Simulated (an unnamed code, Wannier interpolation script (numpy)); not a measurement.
## 2H CrF2 monolayer: intrinsic Hall effects

How large a transverse current does the Berry curvature of 2H CrF2 monolayer drive, and how does it follow the filling?

Calculated with the unnamed code; PBE, plane waves, spinors with spin–orbit coupling; Wannier interpolation.

## 1. Set-up

The cell holds 3 atoms: 1 Cr and 2 F. Cell: a = 2.497 Å, b = 2.497 Å, c = 15.540 Å, α = 90.0°, β = 90.0°, γ = 120.0°. own sheet built from covalent radii, 13 A of vacuum; start for a relaxation. Vacuum lies along c.

 

## 2. Coarse relaxation

The built sheet is only a guess, so atoms and in-plane cell are relaxed first, cheaply: no spin–orbit coupling and a coarse mesh. The height of the cell is held.

File input.yaml:

```yaml
crystal:
  lattice:
    - [2.49704, 0.0, 0.0]
    - [-1.24852, 2.1625, 0.0]
    - [0.0, 0.0, 15.54]
  atoms:
    - { symbol: Cr, position: [0.0, 0.0, 0.5], spin: 3.0 }
    - { symbol: F, position: [0.33333333, 0.66666667, 0.5816782] }
    - { symbol: F, position: [0.33333333, 0.66666667, 0.4183218] }
magnetization:
  spin_polarized: true
kpoints:
  mp_grid: { grid: [8, 8, 1] }
scf:
  occupations: { method: fermi_dirac, width: 0.05 }
  max_iter: 100
hamiltonian:
  xc: pbe
relax:
  adjacent_minimum: "off"
  f_tol: 0.05
  max_steps: 40
  cell: { fix: [c, alpha, beta] }
```

Run with:

```
dft run input.yaml --threads 4 --pin off --max-ram 10240MiB --backend cpu --events-out ev --progress --plain --runs-dir out
```

Numbers of over 12 decimals in the logs are rounded to 6 here.

The program printed:

```text
Engine: dft, aarch64-unknown-linux-gnu
Pseudopotentials: kind: paw
Pseudopotential: Cr, paw, valence charge 14, recommended cutoff 420 eV (normal), Cr.paw
Pseudopotential: F, paw, valence charge 7, recommended cutoff 420 eV (normal), F.paw
Functional definition: PBE
  parameter kappa = 0.804
  parameter beta = 0.066725
[...]
cell:  # Å, volume = 106.3529 Å³
    - [2.811149, 1.7436527720957246e-17, 0]
    - [-1.405574, 2.434526, 0]
    - [0, 0, 15.54]
  atoms:
    - { symbol: Cr, position: [3.700743442989875e-17, 3.289549685743081e-17, 0.500000] }
    - { symbol: F, position: [0.333333, 0.666667, 0.582095] }
    - { symbol: F, position: [0.333333, 0.666667, 0.417905] }
[key lines of the parts left out:]
SCF converged after 7 iterations
Magnetization: 2.0016 μB (15.0008 up, 12.9992 down)
Free energy (F): -4993.757436 eV
Fermi energy:    -0.862295 eV
P = ⅓ Tr σ = 0.0070 GPa (0.070 kbar)
```

Run time: 13 s. Hardware: 4 threads of Arm Neoverse V1, shared host; peak memory 0.41 GiB.

The steps of the relaxation:

```
step  energy less that of the first step (eV)  largest force component (eV/Å)  pressure (GPa)  volume (Å³)
   1                                   0.0000                          2.9549           16.03        83.91
   2                                  -0.6347                          1.2441            8.35        90.45
   3                                  -0.9091                          0.3758            1.27        99.09
   4                                  -0.9186                          0.1155           -0.03       100.34
   5                                  -0.9196                          0.0101           -0.29       100.31
  6*                                  -1.0451                          0.0241            1.63       100.31
   7                                  -1.0750                          0.0366            0.22       104.86
   8                                  -1.0735                          0.0081            0.01       106.14
  9*                                  -1.0876                          0.0081            0.07       106.14
  10                                  -1.0873                          0.0006            0.00       106.35
 11*                                  -1.0878                          0.0006            0.01       106.35
```

Relaxation steps marked * repeat the geometry before them on a plane-wave basis chosen anew for their cell, so energy and pressure can jump there.

Forces are held to the 12 operations that the run works with; a distortion that breaks them can't arise in this run.

```
cell as run  before  after   change
      a (Å)   2.497  2.811  +12.6 %
      b (Å)   2.497  2.811  +12.6 %
```

The relaxed structure:

```cif
data_structure
_symmetry_space_group_name_H-M 'P 1'
_symmetry_Int_Tables_number 1
_cell_length_a 2.8111
_cell_length_b 2.8111
_cell_length_c 15.5400
_cell_angle_alpha 90.000
_cell_angle_beta 90.000
_cell_angle_gamma 120.000
_cell_volume 106.35
loop_
_atom_site_label
_atom_site_type_symbol
_atom_site_fract_x
_atom_site_fract_y
_atom_site_fract_z
_atom_site_occupancy
Cr1 Cr 0.00000 0.00000 0.50000 1
F2 F 0.33333 0.66667 0.58210 1
F3 F 0.33333 0.66667 0.41790 1
```

## 3. Relaxation

A finer mesh and a tighter force limit carry the relaxation on; a new start also renews the basis for the changed cell.

input.yaml, the sections that differ from step 2:

```yaml
crystal:
  lattice:
    - [2.8111485161, 0.0, 0.0]
    - [-1.4055742581, 2.4345260288, 0.0]
    - [0.0, 0.0, 15.54]
  atoms:
    - { symbol: Cr, position: [0.0, 0.0, 0.5], spin: 3.0 }
    - { symbol: F, position: [0.3333333333, 0.6666666667, 0.5820952647] }
    - { symbol: F, position: [0.3333333333, 0.6666666667, 0.4179047353] }
kpoints:
  mp_grid: { grid: [10, 10, 1] }
relax:
  adjacent_minimum: "off"
  f_tol: 0.01
  max_steps: 60
  cell: { fix: [c, alpha, beta] }
# magnetization, scf, hamiltonian: as in step 2
```

The program printed:

```text
[...]
Crystal: 3 atoms, lattice volume = 106.353 Å³
Basis set: ecut = 420 eV, 2103 PW (Γ), exchange–correlation on 40×40×216 points (8 copies of the dense FFT grid, shifted against one another)
Bands: 20, of which v1, the nominal top of the filled ones, is band 14 counted from 1 (13 counted from 0)
Symmetry: 12 space group operations
[...]
--- Relaxed structure (1 steps of the walk, 1 accepted, 1 SCFs on fresh bases) ---
[...]
cell:  # Å, volume = 106.3529 Å³
    - [2.811149, 2.8867496564409063e-11, 0.0]
    - [-1.405574, 2.434526, 0.0]
    - [0.0, 0.0, 15.54]
  atoms:
    - { symbol: Cr, position: [0.0, -2.878355989888598e-17, 0.500000] }
    - { symbol: F, position: [0.333333, 0.666667, 0.582095] }
    - { symbol: F, position: [0.333333, 0.666667, 0.417905] }
[key lines of the parts left out:]
SCF converged after 6 iterations
Magnetization: 2.0015 μB (15.0007 up, 12.9993 down)
Free energy (F): -4993.757962 eV
Fermi energy:    -0.864051 eV
P = ⅓ Tr σ = 0.0039 GPa (0.039 kbar)
```

Wall time 5.3 s (4 threads); peak memory 0.43 GiB.

Little changed from the start: no atom moved by 0.005 Å and no cell edge by 0.1 %.

The relaxations use PAW potentials, the runs below norm-conserving ones.

## 4. SCF on spinors

Without spin–orbit coupling the anomalous Hall conductivity of a collinear magnet vanishes, so the run uses two-component states. It also sets the energy scale for the windows of the Wannier step. With the coupling on, the direction of the moments lowers the symmetry and decides which components may be finite. A path through the zone is solved too, as a test for the model.

Starting order: parallel moments, majority spin along (0.00, 0.00, 1.00).

File input.yaml:

```yaml
crystal:
  lattice:
    - [2.8111485161, 0.0, 0.0]
    - [-1.4055742581, 2.4345260288, 0.0]
    - [0.0, 0.0, 15.54]
  atoms:
    - { symbol: Cr, position: [0.0, 0.0, 0.5], spin: 3.0, spin_axis: [0.0, 0.0, 1.0] }
    - { symbol: F, position: [0.3333333333, 0.6666666667, 0.5820952647] }
    - { symbol: F, position: [0.3333333333, 0.6666666667, 0.4179047353] }
kpoints:
  mp_grid: { grid: [9, 9, 1] }
  band_path:
    path:
      - [0.0, 0.0, 0.0]
      - [0.5, 0.0, 0.0]
      - [0.3333333333, 0.3333333333, 0.0]
      - [0.0, 0.0, 0.0]
    npoints: 15
scf:
  occupations: { method: fermi_dirac, width: 0.05 }
  n_extra_bands: 10
  max_iter: 120
hamiltonian:
  xc: pbe
  pseudopotentials: { kind: nc_fr }
magnetization:
  noncollinear: true
  spin_orbit: true
basis:
  ecutwfc: 1020.0
output:
  write_bands: true
  eigenvalues: true
checkpoint:
  write: ck
```

The program printed:

```text
Warning: basis.ecutwfc = 1020 eV is below the records' recommended 1278.935154 eV, and the density's cutoff is lower with it unless basis.ecutrho_ratio is high enough to keep the records' density cutoff: compare with a run at a higher cutoff
[...]
Crystal: 3 atoms, lattice volume = 106.353 Å³
Basis set: ecut = 1020 eV, 7911 PW (Γ)
Bands: 38, of which v1, the nominal top of the filled ones, is band 28 counted from 1 (27 counted from 0)
Symmetry: 6 space group operations + 6 with time reversal
[...]
k-points: 19 of 81 (time reversal used)
Projection manifold: j_resolved (fully-relativistic pseudo-atomic orbitals)
[...]
Starting moments: Σ|m| = 3 μB on 1 of 3 sites
[...]
SCF iter   1: F=—  HF=-3765.726257 eV  |F-HF|=—  |Δ(HF+E_count)|=         —  Δρ=9.92e-2  dr2=9.81e0  dr2_m=1.60e0  ethr=3.10e-3  |M|=2.01e0 ∫|m|=2.04e0 μB  |m|>n=1.7e-1 m-floor=1.7e-1 τ_xc=0.0e0 mc-row=1.7e-1  β_m=0.30  ⟨swp⟩=13.8  Hψ=5240  notcnv=0  defer=21
[...]
SCF iter   7: F=—  HF=-3763.537045 eV  |F-HF|=—  |Δ(HF+E_count)|=   1.24e-3  Δρ=3.74e-3  dr2=3.25e-3  dr2_m=3.68e-3  ethr=6.82e-6  |M|=2.14e0 ∫|m|=2.17e0 μB  |m|>n=1.1e-1 m-floor=1.6e-1 τ_xc=2.4e-2 mc-row=1.6e-1 uncertified=38060  β_m=0.30  ⟨swp⟩=2.0  Hψ=1149  notcnv=0  defer=66
[...]
spin-set hold released at iteration 7 (site moments contracting): the magnetisation degrees of freedom join the quasi-Newton model from the next iteration; the mixer history was flushed
SCF iter   8: F=—  HF=-3763.537228 eV  |F-HF|=—  |Δ(HF+E_count)|=   1.83e-4  Δρ=3.83e-3  dr2=8.27e-4  dr2_m=3.78e-3  ethr=6.82e-6  |M|=2.12e0 ∫|m|=2.16e0 μB  |m|>n=2.9e-1 m-floor=2.9e-1 τ_xc=2.7e-2 mc-row=2.9e-1 uncertified=17104  β_m=0.41  ⟨swp⟩=2.3  Hψ=1108  notcnv=0  defer=66
[...]
SCF iter  19: F=-3763.539688 eV  HF=-3763.539688 eV  |F-HF|=7.22e-9  |Δ(HF+E_count)|=   1.92e-8  Δρ=3.69e-6  dr2=9.24e-9  dr2_m=1.88e-9  ethr=3.57e-10  |M|=2.07e0 ∫|m|=2.11e0 μB  |m|>n=3.0e-2 m-floor=3.0e-2 τ_xc=5.5e-2 mc-row=3.0e-2 uncertified=1184  ⟨swp⟩=4.9  Hψ=2227  notcnv=0
SCF 1 converged in 19 iterations: F = -3763.539688 eV  dr2 = 9.24e-9
NSCF: frozen V_eff on 46 k-points
SCF converged after 19 iterations
Magnetization: |M| = 2.0703 μB,  M = (-0.0000, -0.0000, +2.0703) μB
Absolute magnetization: 2.1100 μB (∫|m|)
  site 0: m = (-0.0000, -0.0000, +1.7764) μB, |m| = 1.7764 μB  (R = 0.85 Å)
  site 1: m = (-0.0000, -0.0000, +0.0332) μB, |m| = 0.0332 μB  (R = 0.85 Å)
  site 2: m = (-0.0000, -0.0000, +0.0332) μB, |m| = 0.0332 μB  (R = 0.85 Å)
Free energy (F): -3763.539688 eV
[...]
Internal energy: -3763.508176 eV  (E = F + TS)
E sigma→0 (E₀):  -3763.523932 eV
Entropy (-TS):   -0.031512 eV (-10.504 meV/atom)
Fermi energy:    -0.923753 eV
[...]
--- Band table (eV; the first three rows and the last of 19) ---
  k-point 0: bands = [... 24 lower, -2.7447, -1.6422, -1.5884, -1.0798, -1.0107, -0.8512, 0.1257, 0.1786, ... 6 higher]
  k-point 1: bands = [... 24 lower, -2.8482, -1.5842, -1.5241, -1.1211, -1.0042, -0.9073, 0.2413, 0.2915, ... 6 higher]
  k-point 2: bands = [... 24 lower, -3.0605, -1.4443, -1.3119, -1.2876, -1.0994, -0.7354, 0.5448, 0.6130, ... 6 higher]
  k-point 18: bands = [... 24 lower, -2.6633, -1.7446, -1.0631, -0.7178, -0.5627, -0.3942, 0.7746, 1.1186, ... 6 higher]
```

Wall time 58 s (4 threads); peak memory 1.4 GiB.

Numbers from this step:

```
Fermi energy  : -0.9238 eV
magnetization : 2.070 μB
```

Spin moment about the atom, smooth weight 0.5 Å wide by atom:

```
atom  x (μB)  y (μB)  z (μB)  size
 Cr1    0.00    0.00    1.84  1.84
  F2    0.00    0.00    0.22  0.22
  F3    0.00    0.00    0.22  0.22
```

The run ends ferromagnetic, in the typed pattern.

The cutoff lies under the one recommended for these potentials, to save time; total energies need not be converged at it.

## 5. Topological invariants

The run restarts from the converged density, follows the filled states over planes of the zone, and reads parities where the symmetry of the state allows it.

input.yaml, the sections that differ from step 4:

```yaml
kpoints:
  mp_grid: { grid: [9, 9, 1] }
checkpoint:
  read: ck
output:
  topological_invariants: true
# crystal, scf, hamiltonian, magnetization, basis: as in step 4
```

The program printed:

```text
[...]
Crystal: 3 atoms, lattice volume = 106.353 Å³
Basis set: ecut = 1020 eV, 7911 PW (Γ)
Bands: 38, of which v1, the nominal top of the filled ones, is band 28 counted from 1 (27 counted from 0)
Symmetry: 6 space group operations + 6 with time reversal
[...]
k-points: 19 of 81 (time reversal used)
[...]
smallest direct gap kept (no minimum is searched for): 1.66e-4 eV, known to 6.0e-3 eV, at k = (0.6597, 0.9931, 0.0000) in reciprocal vectors
  plane       C
  k3 = 0      –   in a cell that reaches it, or an image of one, bands 28 and 29 are not found separated: smallest gap kept 1.66e-4 eV, known to 6.0e-3 eV, at k = (0.6597, 0.9931, 0.0000) in reciprocal vectors
[key lines of the parts left out:]
Converged-ψ floor refinement (derivative, response, wavefunction or occupation consumer): ⟨swp⟩=11.6  Hψ=3132  notcnv=0
SCF converged after 3 iterations
Magnetization: |M| = 2.0703 μB,  M = (-0.0000, -0.0000, +2.0703) μB
Free energy (F): -3763.539688 eV
Fermi energy:    -0.923777 eV
```

It took 95 s on 4 threads; peak memory 1.3 GiB; 6.1 min of CPU time.

Planes of the zone:

```
normal   place                         result
    b3  centre  bands touch or are unresolved
```

The lowest 28 bands and the next ones touch, or come too close for this mesh to tell, so no index of the whole zone is read.

## 6. The Wannier set

Hall sums need up to millions of k-points, far too many to solve directly. Wannier functions carry the Hamiltonian from a coarse mesh to any point. States in the frozen window are kept exactly on the mesh, and the wide outer window gives the s and p orbitals states to project on.

Trial orbitals: Cr 4s, Cr 3d, F 2s and F 2p (28 spinor functions). The windows are counted from the Fermi energy of the run before: outer to 13.9 eV above it, frozen to 2.2 eV.

Edit input.yaml of step 5 so:

```diff
@@ -25,3 +25,12 @@
   read: ck
+  post_process_only: true
 output:
-  topological_invariants: true
+  wannier:
+    kmesh: [6, 6, 1]
+    projections:
+      - { species: Cr, l: s, shell: 4 }
+      - { species: Cr, l: d, shell: 3 }
+      - { species: F, l: s, shell: 2 }
+      - { species: F, l: p, shell: 2 }
+    seedname: w
+    disentanglement: { window: [-26.55, 13.0], frozen_window: [-26.55, 1.31] }
```

The program printed:

```text
[...]
Crystal: 3 atoms, lattice volume = 106.353 Å³
Basis set: ecut = 1020 eV, 7911 PW (Γ)
Bands: 38, of which v1, the nominal top of the filled ones, is band 28 counted from 1 (27 counted from 0)
Symmetry: 6 space group operations + 6 with time reversal
[...]
k-points: 19 of 81 (time reversal used)
Projection manifold: j_resolved (fully-relativistic pseudo-atomic orbitals)
[...]
SCF 1: post-processed at a frozen density
[...]
WARN: eigensolver did not converge in 12 slots of this pass, the one above among them; of largest residual over every band (k=1): 2 band(s) unlocked (lowest unlocked band 36, counted from 0; max residual 1.28e0 eV among the unlocked bands, 1.28e0 eV over every band); of lowest unlocked band (k=7): band 34
the Wannier pass solved 12 of the 36 points of its mesh, and has the states at the others by symmetry: states obtained by the crystal's operations at points that were solved too leave a residual of 3.88e-13 eV (read by the count's bands and the next), within 1.11e-5 eV
[...]
post-processed at a frozen density (a non-self-consistent diagonalisation pass)
Frozen density: held to its close (this run's Kohn–Sham map moves it by 1.020 times the closing residual that it is held to, a close tighter than 2.5e-8 e/Å³ being held as that figure; up to 4 times is held)
Magnetization: |M| = 2.0703 μB,  M = (-0.0000, -0.0000, +2.0703) μB
Absolute magnetization: 2.1100 μB (∫|m|)
  site 0: m = (-0.0000, -0.0000, +1.7764) μB, |m| = 1.7764 μB  (R = 0.85 Å)
  site 1: m = (-0.0000, +0.0000, +0.0332) μB, |m| = 0.0332 μB  (R = 0.85 Å)
  site 2: m = (-0.0000, -0.0000, +0.0332) μB, |m| = 0.0332 μB  (R = 0.85 Å)
Free energy (F): -3763.539688 eV
[...]
Internal energy: -3763.508176 eV  (E = F + TS)
E sigma→0 (E₀):  -3763.523932 eV
Entropy (-TS):   -0.031512 eV (-10.504 meV/atom)
Fermi energy:    -0.923753 eV
[...]
--- Band table (eV; the first three rows and the last of 19) ---
  k-point 0: bands = [... 24 lower, -2.7447, -1.6422, -1.5884, -1.0798, -1.0107, -0.8512, 0.1257, 0.1786, ... 6 higher]
  k-point 1: bands = [... 24 lower, -2.8482, -1.5842, -1.5241, -1.1211, -1.0042, -0.9073, 0.2413, 0.2915, ... 6 higher]
  k-point 2: bands = [... 24 lower, -3.0605, -1.4443, -1.3119, -1.2876, -1.0994, -0.7354, 0.5448, 0.6130, ... 6 higher]
  k-point 18: bands = [... 24 lower, -2.6633, -1.7446, -1.0631, -0.7178, -0.5627, -0.3942, 0.7746, 1.1186, ... 6 higher]
```

Run time: 58 s. Hardware: 4 threads; peak memory 1.2 GiB.

The run warns that some states missed the solver's threshold; the test on the path below shows whether that reached the model.

The run wrote the overlaps, projections and energies for the next step.

[end of part 1 of 3]

[Logs and program files are shortened in this print: banners, set-up blocks, solver, clock and traceback lines can be left out without a mark of their own.]

[Logs are printed without paths, hosts, clocks, repeated set-up lines and the standing remarks that a program may print on its own settings, such as how far it seeks lower states.]

[Hosts, paths, dates, database ids (printed as entryN), source tags and the programs' standing remarks are cut or masked in the printed files.]

[Where a cell is said to come from a database of computed structures, the database is the Materials Project.]

[Lattice constants of own cells that a recipe calls measured were typed without a cited source.]
